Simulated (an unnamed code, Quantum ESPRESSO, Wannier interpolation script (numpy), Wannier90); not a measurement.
# Do two codes agree on the Hall response of 2H TaSe2 monolayer?, part 3 of 3

Aim: run one cell of 2H TaSe2 monolayer through two programs and see how far the Hall conductivities agree.

unnamed code, and Quantum ESPRESSO with Wannier90; PBE, plane waves, spinors with spin–orbit coupling; Wannier interpolation.

So far. Step 7 (Berry-phase sums): On the meshes from coarse to fine the spin Hall component z:xy at 300 K reads -0.234, -0.230 and -0.230 (hbar/e) e²/h. The last step changes it by under 1 %, so at the Fermi energy the sum has settled for this model. Step 8 (Self-consistent run, Quantum ESPRESSO): The run, held to time reversal, converged; its Fermi energy lies at 1.04 eV on this program's zero.

### Step 12. Sums over the zone

Level of this step: Wannier interpolation of PBE plane-wave DFT on spinors with spin-orbit coupling, PseudoDojo norm-conserving fully relativistic potentials; rigid bands, intrinsic parts (Wannier interpolation script (numpy)).

The same sums are made on Wannier90's model.

A script takes Wannier90's subspace and gauge as they are, with no iterations of its own, and reads the exact spin matrices. Pairs of states closer than 0.02 eV are damped in the spin and orbital sums (the key broadening serves the optics alone). Meshes are rounded to multiples of the Wannier mesh, and the results are averaged over the point group, which imposes its zeros and equalities. The cell holds 16.8 Å along the normal, vacuum included. Logs give S/cm of that cell; tables and results give the sheet's conductance, and components with a current or field along the normal have no meaning.

berry.in reads:

```
seed = w
model = wannier90
reduce_mesh = true
fermi_energy = 1.03804
temperature = 300
threads = 4
electrons = 17
meshes = 55 55 1  115 115 1  175 175 1
outer_window = -13.2 21.91
frozen_window = -13.2 4.04
broadening = 0.1
plane = -0.5 -0.5 -0.0  1 0 0  0 1 0
plane_points = 61
node_window = 0.2
node_mesh = 14
```

Run with:

```sh
$ python berry.py berry.in
```

Log:

```text
Wannier interpolation of Berry-phase quantities

 bands 94, functions 28, k-points 25 (5 5 1), neighbours 8
 states in the outer window: 76 to 92; frozen: 20 to 22
 subspace: Omega_I = 36.2434 A^2 [...]; least singular value of the projections 2.86e-01; [...]; share on the trial orbitals 0.9571
 total spread 47.5627 A^2
   n      centre (A)                     spread (A^2)
   1   -0.0002    0.0001    8.3800     2.5008
   2   -0.0002    0.0001    8.3800     2.5008
   3    0.0000    0.0000    8.3800     1.8405
   4    0.0000    0.0000    8.3800     1.8405
   5    0.0000    0.0310    8.3800     1.2107
   6    0.0000    0.0310    8.3800     1.2107
[...]
sums are averaged over 24 operations of the point group (12 with time reversal)
 Fermi level of the model for 17 electrons at 300 K: 1.0222 eV (-16 meV from the typed one)
 model ready after 1 s

 anomalous Hall conductivity at the Fermi level (S/cm)
   mesh            T = 0: yz          zx          xy    |  T: yz          zx          xy       seconds   points summed
   55   55    1          0.0         0.0         0.0  |         0.0         0.0         0.0       1.0      3025
  115  115    1          0.0         0.0         0.0  |         0.0         0.0         0.0       0.5      1400
  175  175    1          0.0         0.0         0.0  |         0.0         0.0         0.0       1.0      3000
 mesh 55 55 1: spin Hall z:xy x:yz y:zx     -52.5       9.8       3.9; orbital     203.4     -32.4     172.4; Nernst   0.000   0.000   0.000
 mesh 115 115 1: spin Hall z:xy x:yz y:zx     -52.5       9.8       3.9; orbital     203.5     -32.5     172.4; Nernst   0.000   0.000   0.000
 mesh 175 175 1: spin Hall z:xy x:yz y:zx     -52.5       9.8       3.9; orbital     203.5     -32.5     172.4; Nernst   0.000   0.000   0.000
 largest part removed by the averaging on the shifted mesh 55 55 1 (noise of model and mesh): ahc 0, shc 0, ohc 0

 at the Fermi level, T = 300 K: states below 17.000, density of states 2.435 /eV a cell
[...]
plasma energies xx yy zz (eV):    2.088    2.088    0.000
[...]
spin Hall conductivity ((hbar/e) S/cm); rows current, columns field
   x         0.0        0.0        0.0
             0.0        0.0        9.8
             0.0       -3.9        0.0
   y         0.0        0.0       -9.8
             0.0        0.0        0.0
             3.9        0.0        0.0
   z         0.0      -52.5        0.0
            52.5        0.0        0.0
             0.0        0.0        0.0
 orbital (atom-centred) Hall conductivity ((hbar/e) S/cm); rows current, columns field
   x         0.0        0.0        0.0
             0.0        0.0      -32.5
             0.0     -172.4        0.0
   y         0.0        0.0       32.5
             0.0        0.0        0.0
           172.4        0.0        0.0
   z         0.0      203.5        0.0
          -203.5        0.0        0.0
             0.0        0.0        0.0
[...]
curvature map on 61 x 61 points: largest |Omega| x y z (A^2)        0.0        0.0        4.0

 touching points of neighbouring bands within 0.2 eV: 0 found (0 s; the search isn't exhaustive)
    k (fractional)              lower band  E-EF (eV)  Chern number

 done after 5 s
```

Run time: 5.2 s. Hardware: 4 threads of Arm Neoverse V2, shared host; peak memory 0.2 GiB.

The model follows the run's bands within 1.5 eV of the Fermi energy to 35 meV r.m.s. and 136 meV at worst, inside the 50 and 400 meV that were set as limits.

On the meshes from coarse to fine the spin Hall component z:xy at 300 K reads -0.227, -0.227 and -0.227 (hbar/e) e²/h. The last step changes it by under 1 %, so at the Fermi energy the sum has settled for this model.

### Step 13. Side by side

Potentials: PAW in the unnamed code, norm-conserving in Quantum ESPRESSO. Cutoffs 420 and 993.2 eV, self-consistent meshes 7×7×1 and 9×9×1, smearing 0.05 and 0.05 eV.

```
                                              quantity  unnamed  Quantum ESPRESSO
                spin Hall conductivity ((hbar/e) e²/h)    -0.23            -0.227
miss along the path near the Fermi energy, r.m.s. (eV)  0.01072             0.035
```

The runs together. The spin Hall conductivity by shift of the Fermi energy, zero at the neutral filling; values in (hbar/e) e²/h:

```
shift of the Fermi energy (eV)  unnamed  Quantum ESPRESSO
                         -1.50   0.007            -0.019
                         -1.40   0.077            -0.012
                         -1.35   0.092              0.02
                         -1.25   0.109             0.138
                         -1.20   0.132             0.248
                         -1.10   0.644             0.666
                         -1.00   0.846             0.887
                         -0.95    0.74             0.821
                         -0.85    0.34             0.422
                         -0.75   0.067             0.094
                         -0.70   0.032             0.053
                         -0.60   0.024             0.044
                         -0.55   0.023             0.044
                         -0.45   0.004             0.035
                         -0.35  -0.085            -0.004
                         -0.30  -0.135            -0.039
                         -0.20  -0.202            -0.156
                         -0.10  -0.238             -0.23
                         -0.05  -0.241            -0.237
                          0.00   -0.23            -0.227
                          0.05  -0.209            -0.202
                          0.10  -0.194            -0.178
                          0.20  -0.189            -0.155
                          0.30  -0.196            -0.151
                          0.35  -0.202            -0.152
                          0.45   -0.21            -0.164
                          0.55  -0.178            -0.153
                          0.60  -0.152            -0.133
                          0.70  -0.096            -0.083
                          0.75  -0.065            -0.054
                          0.85  -0.013             0.009
                          0.95  -0.006             0.028
                          1.00  -0.006             0.029
                          1.10  -0.006             0.029
                          1.20  -0.006             0.029
                          1.25  -0.006             0.029
                          1.35  -0.006             0.029
                          1.40  -0.006             0.029
                          1.50  -0.006             0.029
```

### Step 14. A check by hand

The log gives -52.5 (ħ/e) × S/cm for a cell 16.76 Å high. A sheet's conductance is that value times the height: -52.5 S/cm × 16.76×10⁻⁸ cm = -0.880×10⁻⁵ S. One quantum is e²/h = 3.874×10⁻⁵ S, so the sheet carries -0.227 (ħ/e) × e²/h, whatever the vacuum.

### Step 15. Results

| Property | Result |
| --- | --- |
| spin Hall conductivity, the unnamed code | -0.23 (hbar/e) e²/h |
| spin Hall conductivity, Quantum ESPRESSO | -0.227 (hbar/e) e²/h |

What this shows: The spin Hall conductivities, -0.23 and -0.227, differ by 1.3 % of the larger. Over the scan the two curves (z:xy) lie furthest apart at a shift of -1.20 eV (0.132 against 0.248), which is 13 % of the larger curve's peak. Both models are summed by one script on like meshes, so this tests the states and the Wannier functions, not the sum. The spin operators differ too: projected for the unnamed code, exact for Quantum ESPRESSO. The orbital Hall values in the logs, 0.756 and 0.88, use the same shells but different trial orbitals. Only the intrinsic part is computed; wherever there are carriers, scattering adds side-jump and skew parts of either sign.

[Logs and program files are shortened in this print: banners, set-up blocks, solver, clock and traceback lines can be left out without a mark of their own.]

[Logs are printed without paths, hosts, clocks, repeated set-up lines and the standing remarks that a program may print on its own settings, such as how far it seeks lower states.]

[Hosts, paths, dates, database ids (printed as entryN), source tags and the programs' standing remarks are cut or masked in the printed files.]

[Where a cell is said to come from a database of computed structures, the database is the Materials Project.]

[Lattice constants of own cells that a recipe calls measured were typed without a cited source.]

[This study's Quantum ESPRESSO runs used version 7.5.]
